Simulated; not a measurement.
# I on Nb(110), ontop start, 2x2 cell: photoemission fingerprints, part 3 of 4

Wanted: core-level shifts and unfolded surface bands for I on Nb(110), ontop start, 2x2 cell. Spin–orbit coupling is left out of the bands throughout.

DFT, PBE, plane-wave PAW, default files, scalar-relativistic.

So far, work function, upper face (eV): step 2 (the clean face) 4.48; step 3 (relaxing the atoms) 3.91.

### 4. Layer-resolved bands, DOS and potential (continued)

A(k,E), top over k along the path and E. Zero: Fermi level.

Ten even steps from '_' (0.003 eV⁻¹) to '@' (0.543 eV⁻¹), each cell a mean:
```
--........::::......----==::........::::......::::::::....::
........::........::::::........::..............::::..::....
__....__..::::....::......__..____::::::::........::::::..__
..............::::....__....__..............................
..........::--::::....____..........::--::::..........::....
........::::::::....______........::::::::......__..........
..........::::::....______..........::::::....____..........
................__________................__..........__....
......__________________........________________............
::..............____..::::::..............____......__....::
......__........____......................______............
::......__......____....::::..............____......__....::
::..............__......::................__....::......::::
@@##==----------==++**##%%%%**==----------==++%%@@##**@@@@@@
**##%%##++--::==**@@%%##****%%%%**++::::==##@@##++%%@@******
::::==**==------====--::::::::++++--------++======------::::
......__..::::::..__..............::::::::____________......
____________..______________________....____________________
____________________________________________________________
____________________________________________________________
____________________________________________________________
____________________________________________________________
```
Columns: k along the path (Å⁻¹) from 0 to 5.89 (not evenly spaced); rows upwards: E (eV) from -7.7 to 1.71.

A(k,E), middle over k along the path and E. Zero: Fermi level.

Values in eV⁻¹, 12 rows by 16 columns, each cell a mean:
```
0.21 0.13 0.30 0.40 0.73 0.44 0.30 0.19 0.17 0.31 0.40 0.49 0.28 0.24 0.25 0.23
0.33 0.18 0.64 0.96 0.89 0.35 0.15 0.31 0.19 0.73 0.95 0.45 0.27 0.21 0.23 0.32
0.40 0.73 0.88 0.80 1.02 0.31 0.26 0.45 0.80 0.87 0.84 1.06 0.57 0.35 0.49 0.44
0.47 0.90 0.54 0.32 0.51 0.57 0.44 0.54 0.90 0.46 0.36 0.69 0.70 0.61 0.79 0.47
0.77 0.44 0.36 0.34 0.21 0.34 0.37 0.72 0.39 0.36 0.31 0.31 0.79 1.08 0.97 0.79
0.38 0.43 0.25 0.08 0.40 0.84 0.44 0.38 0.44 0.18 0.10 0.42 0.89 0.87 0.70 0.43
0.65 0.50 0.40 0.38 0.41 0.57 0.99 0.65 0.44 0.41 0.40 0.38 0.19 0.09 0.14 0.59
0.11 0.18 0.26 0.36 0.22 0.07 0.14 0.11 0.21 0.29 0.33 0.21 0.04 0.03 0.04 0.10
0.03 0.04 0.22 0.15 0.16 0.03 0.03 0.03 0.08 0.21 0.18 0.12 0.02 0.02 0.02 0.02
0.01 0.01 0.09 0.25 0.03 0.01 0.01 0.01 0.02 0.14 0.21 0.03 0.01 0.01 0.01 0.01
0.01 0.01 0.01 0.02 0.01 0.01 0.01 0.01 0.01 0.02 0.02 0.01 0.01 0.01 0.01 0.01
0.00 0.01 0.01 0.01 0.01 0.01 0.01 0.00 0.01 0.01 0.01 0.01 0.00 0.00 0.00 0.00
```
Columns: k along the path (Å⁻¹) from 0 to 5.89 (not evenly spaced); rows upwards: E (eV) from -7.7 to 1.71.

A(k,E), bottom over k along the path and E. Zero: Fermi level.

Ten even steps from '0' (0.00 eV⁻¹) to '9' (1.87 eV⁻¹), each cell a mean:
```
420412454743441131335545310244
120132136532112022121543231331
131134436641014014444211387331
323144469742131324445212734523
124655688212212565568956333421
014987666322201698766774236410
135543332321123554334465355332
764222210211276322321157644457
211000000331121100000122455532
233200001353223310000123443343
543220002346554331000323210234
333221023134433322102210000023
111123331101211122332110000001
000112221000000011221100000000
000011110000000011111000000000
000011110000000001111000000000
000000100000000000110000000000
000000000000000000000000000000
000000000000000000000000000000
000000000000000000000000000000
000000000000000000000000000000
000000000000000000000000000000
```
Columns: k along the path (Å⁻¹) from 0 to 5.89 (not evenly spaced); rows upwards: E (eV) from -7.7 to 1.71.

Peaks of A(k,E) at the labelled points: for each region the eleven nearest the zero at most, each over 6 % of that point's highest, less those above the energy where the solved bands run out; weight and spread sum the levels within three half widths or 0.3 eV, so near peaks share levels. Peaks of the spectral function, the first 40 of 154 rows:

| point | weight on | E (eV) | A (1/eV) | weight near the peak | rms spread of levels (eV) |
| --- | --- | --- | --- | --- | --- |
| (½,0) | total | -4.24 | 1.637 | 0.706 | 0.033 |
| (½,0) | total | -3.38 | 3.74 | 2.025 | 0.1 |
| (½,0) | total | -2.64 | 3.623 | 1.909 | 0.097 |
| (½,0) | total | -1.56 | 6.634 | 3.859 | 0.124 |
| (½,0) | total | -0.32 | 0.945 | 0.448 | 0.22 |
| (½,0) | total | 0.22 | 3.065 | 1.747 | 0.112 |
| (½,0) | total | 1.7 | 2.647 | 1.755 | 0.144 |
| (½,0) | top | -5.64 | 0.076 | 0.026 | 0 |
| (½,0) | top | -5.06 | 0.171 | 0.063 | 0 |
| (½,0) | top | -4.24 | 0.936 | 0.456 | 0.033 |
| (½,0) | top | -3.32 | 0.158 | 0.073 | 0.137 |
| (½,0) | top | -2.58 | 0.134 | 0.112 | 0.23 |
| (½,0) | top | -2.2 | 0.122 | 0.092 | 0.188 |
| (½,0) | top | -1.54 | 0.117 | 0.074 | 0.169 |
| (½,0) | top | -0.34 | 0.096 | 0.069 | 0.227 |
| (½,0) | top | 0.2 | 0.109 | 0.062 | 0.152 |
| (½,0) | top | 1.54 | 0.235 | 0.138 | 0.138 |
| (½,0) | middle | -4.22 | 0.147 | 0.045 | 0.032 |
| (½,0) | middle | -3.42 | 1.147 | 0.628 | 0.085 |
| (½,0) | middle | -2.54 | 0.501 | 0.286 | 0.142 |
| (½,0) | middle | -1.58 | 1.778 | 1.013 | 0.126 |
| (½,0) | middle | 0.24 | 0.921 | 0.494 | 0.09 |
| (½,0) | middle | 1.72 | 0.402 | 0.243 | 0.138 |
| (½,0) | bottom | -3.34 | 0.718 | 0.372 | 0.109 |
| (½,0) | bottom | -2.68 | 1.301 | 0.743 | 0.108 |
| (½,0) | bottom | -1.5 | 1.765 | 0.99 | 0.095 |
| (½,0) | bottom | 0.22 | 0.78 | 0.45 | 0.112 |
| (½,0) | bottom | 1.72 | 1.285 | 0.744 | 0.116 |
| Γ | total | -4.26 | 2.223 | 0.907 | 0.015 |
| Γ | total | -3.66 | 3.483 | 1.736 | 0.125 |
| Γ | total | -2.48 | 0.575 | 0.205 | 0.157 |
| Γ | total | -1.6 | 2.62 | 2.232 | 0.19 |
| Γ | total | -1.24 | 3.102 | 2.232 | 0.19 |
| Γ | total | -0.38 | 4.409 | 3.205 | 0.222 |
| Γ | total | 0.2 | 4.481 | 3.462 | 0.221 |
| Γ | total | 0.62 | 3.59 | 3.343 | 0.231 |
| Γ | total | 1.7 | 3.997 | 1.929 | 0.08 |
| Γ | top | -5.64 | 0.144 | 0.058 | 0 |
| Γ | top | -5.06 | 0.256 | 0.111 | 0 |
| Γ | top | -4.24 | 0.343 | 0.161 | 0.031 |

The DOS has structure finer than the step of the table below, so its rows give means over 2 eV, whole bins alone (the curve runs from -30.0 to 1.43 eV). Peaks (eV: height): total -4.3: 10.3, -2.6: 23.9, -1.4: 31.9, -0.5: 27.9; Nb 4d -2.5: 19.6, -1.4: 30.6, -0.5: 24.0; Nb 5s -3.3: 4.45, -0.4: 2.89; I 5p -4.3: 6.17; Nb 5p* -2.5: 0.459, 0.1: 1.12.

* holds the states left over by the projection beside any projected weight of its own. The DOS by E, zero at the Fermi level; means over each step; values in states/eV/cell:

| E (eV) | total | Nb 4d | Nb 5s | I 5p | Nb 5p* | I 5s | Nb 4p |
| --- | --- | --- | --- | --- | --- | --- | --- |
| -16 | 0 | 0 | 0 | 0 | 0 | 0 | 0 |
| -14 | 1.000 | 0.0412 | 0.0472 | 0.00107 | 0.00389 | 0.906 | 0 |
| -12 | 0 | 0 | 0 | 0 | 0 | 0 | 0 |
| -10 | 0 | 0 | 0 | 0 | 0 | 0 | 0 |
| -8 | 0 | 0 | 0 | 0 | 0 | 0 | 0 |
| -6 | 0.533 | 0.0391 | 0.311 | 0.163 | 0.00880 | 0.0113 | 0 |
| -4 | 8.06 | 3.47 | 2.47 | 1.96 | 0.146 | 0.0191 | 0 |
| -2 | 21.6 | 19.2 | 1.66 | 0.320 | 0.405 | 0.00161 | 0 |
| 0 | 19.8 | 17.0 | 1.83 | 0.157 | 0.870 | 0.00793 | 0 |

Simulated valence spectra by photon energy, shown to 13 eV, since a deeper line would dwarf them at some energies; the 100 % can be that line's tail at the edge; this run's widths, added to any smearing of the DOS itself: Gaussian 0.45 eV, Lorentzian 0.2 eV plus 0.05 an eV of depth. Table of intensity by binding energy, zero at the Fermi level; values in % of the maximum within 13 eV:

| binding energy (eV) | 21.2 eV | 100 eV | 1486.7 eV | 9251.7 eV |
| --- | --- | --- | --- | --- |
| -1.0 | 2.94 | 3.46 | 3.14 | 2.56 |
| -0.5 | 7.57 | 8.33 | 7.85 | 5.69 |
| 0.0 | 46.3 | 48.9 | 47.3 | 31.8 |
| 0.5 | 87.1 | 90.1 | 89.2 | 58.4 |
| 1.0 | 94.4 | 93.9 | 94.8 | 52.9 |
| 1.5 | 93.9 | 91.3 | 93.7 | 49.1 |
| 2.0 | 70.3 | 77.1 | 71.2 | 48.6 |
| 2.5 | 71.6 | 85.0 | 74.9 | 64.4 |
| 3.0 | 52.7 | 67.9 | 58.2 | 63.6 |
| 3.5 | 29.9 | 51.3 | 35.6 | 56.2 |
| 4.0 | 23.9 | 77.2 | 32.5 | 80.4 |
| 4.5 | 24.3 | 94.2 | 34.7 | 94.0 |
| 5.0 | 13.0 | 55.1 | 19.6 | 56.3 |
| 5.5 | 4.90 | 20.9 | 7.72 | 22.6 |
| 6.0 | 2.11 | 7.74 | 3.21 | 8.37 |
| 6.5 | 1.26 | 4.09 | 1.88 | 4.36 |
| 7.0 | 0.888 | 2.83 | 1.37 | 3.05 |
| 7.5 | 0.674 | 2.24 | 1.10 | 2.45 |
| 8.0 | 0.535 | 1.93 | 0.938 | 2.15 |
| 8.5 | 0.438 | 1.80 | 0.841 | 2.02 |
| 9.0 | 0.366 | 1.77 | 0.784 | 2.00 |
| 9.5 | 0.311 | 1.86 | 0.760 | 2.08 |
| 10.0 | 0.269 | 2.05 | 0.764 | 2.26 |
| 10.5 | 0.234 | 2.41 | 0.801 | 2.59 |
| 11.0 | 0.206 | 3.03 | 0.885 | 3.15 |
| 11.5 | - | 4.12 | 1.05 | 4.12 |
| 12.0 | - | 6.20 | 1.37 | 5.96 |
| 12.5 | - | 10.8 | 2.08 | 10.0 |

Maxima picked by a test of local sharpness, so broad peaks and shoulders can be missing; peaks within 0.45 eV of a curve's cut are left out. Valence peaks, by row:

| photon energy (eV) | binding energy (eV) | height (% of the maximum within 13 eV) | main shell | its share (%) |
| --- | --- | --- | --- | --- |
| 21.2 | 4.25 | 26.94 | I 5p | 62.23 |
| 21.2 | 2.35 | 72.97 | Nb 4d | 96.08 |
| 21.2 | 1.3 | 100 | Nb 4d | 98.58 |
| 100 | 13.9 | 88.08 | I 5s | 98.3 |
| 100 | 4.35 | 100 | I 5p | 79.87 |
| 100 | 2.4 | 85.75 | Nb 4d | 72.54 |
| 100 | 1.25 | 97.08 | Nb 4d | 88.88 |
| 1487 | 13.9 | 14.06 | I 5s | 93.54 |
| 1487 | 4.3 | 37.74 | I 5p | 69.11 |
| 1487 | 2.4 | 75.66 | Nb 4d | 89.23 |
| 1487 | 1.3 | 100 | Nb 4d | 96.28 |
| 9252 | 13.9 | 77.44 | I 5s | 97.61 |
| 9252 | 4.3 | 100 | I 5p | 76.72 |
| 9252 | 2.65 | 65.48 | Nb 5s | 42.97 |
| 9252 | 0.5 | 58.59 | Nb 4d | 54.75 |

The planar mean, electrostatic potential oscillates, so the rows of the table below give means over windows of 1 Å about each position, cut where the curve ends. Its maxima inside the range that stand out by 2 % of the span (Å: eV): 8.7: -1.01, 11.0: -1.08, 13.3: -1.64. Its minima: 7.4: -21.6, 9.9: -21.3, 12.2: -21.2, 14.5: -21.7.

From the Fermi level. The planar mean, electrostatic potential by z; means over each step:

z (Å), planar mean, electrostatic potential (eV) and a bar from the least value:
```
        0        4.4 ##############################
        1        4.5 ##############################
        2        4.5 ##############################
        3        4.5 ##############################
        4        4.5 ##############################
        5        4.3 ##############################
        6        2.0 ###########################
        7      -12.7 #######
        8      -12.5 #######
        9       -6.1 ################
       10      -17.5 
       11       -3.6 ###################
       12      -17.3 
       13       -6.7 ###############
       14      -13.5 ######
       15      -12.0 ########
       16        0.0 ########################
       17        1.0 #########################
       18        3.1 ############################
       19        3.9 #############################
       20        3.9 #############################
       21        3.9 #############################
       22        3.9 #############################
       23        3.9 #############################
       24        4.1 #############################
```

Shapes are the site's partial DOS without matrix elements, which overweights lines from ligand s bands. Table of intensity, Nb L-beta2 by emission energy less the core level's binding energy, zero at the Fermi level; read off at these points:

| emission energy less the core level's binding energy (eV) | intensity, Nb L-beta2 (% of the unpolarised maximum) |
| --- | --- |
| -29.0 | 0.270 |
| -28.0 | 0.239 |
| -27.0 | 0.231 |
| -26.0 | 0.237 |
| -25.0 | 0.250 |
| -24.0 | 0.269 |
| -23.0 | 0.292 |
| -22.0 | 0.320 |
| -21.0 | 0.353 |
| -20.0 | 0.393 |
| -19.0 | 0.440 |
| -18.0 | 0.499 |
| -17.0 | 0.572 |
| -16.0 | 0.670 |
| -15.0 | 0.814 |
| -14.0 | 1.01 |
| -13.0 | 1.12 |
| -12.0 | 1.27 |
| -11.0 | 1.54 |
| -10.0 | 1.93 |
| -9.0 | 2.51 |
| -8.0 | 3.42 |
| -7.0 | 4.97 |
| -6.0 | 8.01 |
| -5.0 | 14.9 |
| -4.0 | 31.1 |
| -3.0 | 63.5 |
| -2.0 | 89.6 |
| -1.3 | 99.8 |
| -1.0 | 98.5 |
| 0.0 | 63.1 |
| 1.0 | 24.1 |

Sums over each group's atoms; left-over states aren't shared out by site; the window's lower edge cuts through Nb 4p, whose entries are artefacts of the cut. Site centres, by row:

| group | element | shell | occupied states | centre of occupied part (eV) | centre up to the window's top (eV) |
| --- | --- | --- | --- | --- | --- |
| adsorbate | I | 5s | 1.885 | -13.52 | -13.44 |
| adsorbate | I | 5p | 5.065 | -3.998 | -3.773 |
| layer 1 | Nb | 5s | 2.726 | -3.325 | -2.591 |
| layer 1 | Nb | 4p | 1.717 | -29.91 | -29.91 |
| layer 1 | Nb | 4d | 16.97 | -1.752 | -1.151 |
| layer 2 | Nb | 5s | 2.663 | -3.128 | -2.734 |
| layer 2 | Nb | 4p | 8.687 | -29.85 | -29.85 |
| layer 2 | Nb | 4d | 16.73 | -1.742 | -1.344 |
| layer 3 | Nb | 5s | 2.697 | -3.095 | -2.698 |
| layer 3 | Nb | 4p | 7.09 | -29.87 | -29.87 |
| layer 3 | Nb | 4d | 16.66 | -1.722 | -1.298 |
| other layers | Nb | 5s | 2.983 | -2.505 | -1.799 |
| other layers | Nb | 4p | 1.133 | -29.93 | -29.93 |
| other layers | Nb | 4d | 16.82 | -1.422 | -0.8571 |

The spectra weight each projected shell by its atomic cross section (Dirac–Hartree–Slater) and angular factor, for unpolarised light with the analyser at 90° from the beam. Broadening, on top of any smearing of the DOS itself: a Gaussian of 0.45 eV and a Lorentzian of 0.2 eV plus 0.05 times the binding energy (full widths), Fermi edge at 300 K. Each atom is damped by exp[−depth/(λ cos θ)], θ = 60° from the normal, λ from the universal curve. Curves are cut 10 eV under the photon energy, above any shell that the free atom's threshold puts out of reach, or at the lower edge of the window: 11.2 eV at 21.2 eV, 30 eV at 100 eV, 30 eV at 1486.7 eV and 30 eV at 9251.7 eV. A star in tables and legends marks shells that hold the states left over by the projection (0.8 % of the filled ones), a stand-in for orbitals that the files don't project on. Dipole terms alone, which is rough above 3 keV; no background, satellites or final-state effects.

Share of each shell in the spectrum's area (%), by photon energy:

| shell | 21.2 eV | 100 eV | 1486.7 eV | 9251.7 eV |
| --- | --- | --- | --- | --- |
| I 5s | 0.0 | 20.8 | 4.1 | 13.9 |
| I 5p | 9.3 | 19.6 | 8.3 | 14.5 |
| Nb 5s | 0.1 | 6.4 | 3.0 | 11.9 |
| Nb 4p | 0.0 | 16.5 | 33.2 | 48.0 |
| Nb 4d | 90.6 | 36.5 | 51.3 | 11.5 |

The window's lower edge cuts through Nb 4p, so the shares at energies that reach it are artefacts of the cut.

Cross sections used, in Mb an electron:

| shell | 21.2 eV | 100 eV | 1486.7 eV | 9251.7 eV |
| --- | --- | --- | --- | --- |
| I 5s | - | 0.046 | 9.6e-4 | 2.8e-5 |
| I 5p | 1.9 | 0.024 | 7.5e-4 | 1.2e-5 |
| Nb 5s | 0.024 | 0.014 | 2.0e-4 | 5.1e-6 |
| Nb 4p | - | 0.070 | 0.0026 | 2.7e-5 |
| Nb 4d | 5.1 | 0.023 | 6.5e-4 | 1.1e-6 |

Regions along c: top from 15.6 to 20.7 Å, middle from 11.0 to 13.2 Å, bottom from 3.5 to 8.9 Å. The top region begins above the slab's first layer, so it holds the added atoms alone, and the space between regions isn't listed.

The largest force component on a free atom is 0.040 eV/Å, a little over the usual target of 0.03 eV/Å. At the Fermi level the DOS is 21.62 states/eV a cell, and on the broadened curves Nb 4d holds 85 % of the total there.

Cost of the run (SCF, states at listed k-points and DOS, PBE, Nb16I, 17 atoms, k-mesh 8×8×1, cutoff 420 eV): 2 min of wall time on 8 threads of Arm Neoverse V2, shared host.

[end of part 3 of 4]

[Logs are printed without paths, hosts, clocks, repeated set-up lines and the standing remarks that a program may print on its own settings, such as how far it seeks lower states.]

[Hosts, paths, dates, database ids (printed as entryN), source tags and the programs' standing remarks are cut or masked in the printed files.]

[Maps of the electrostatic potential energy from the program leave out the sawtooth potential of an applied field or a dipole correction, so their vacuum need not be flat; work functions include it.]
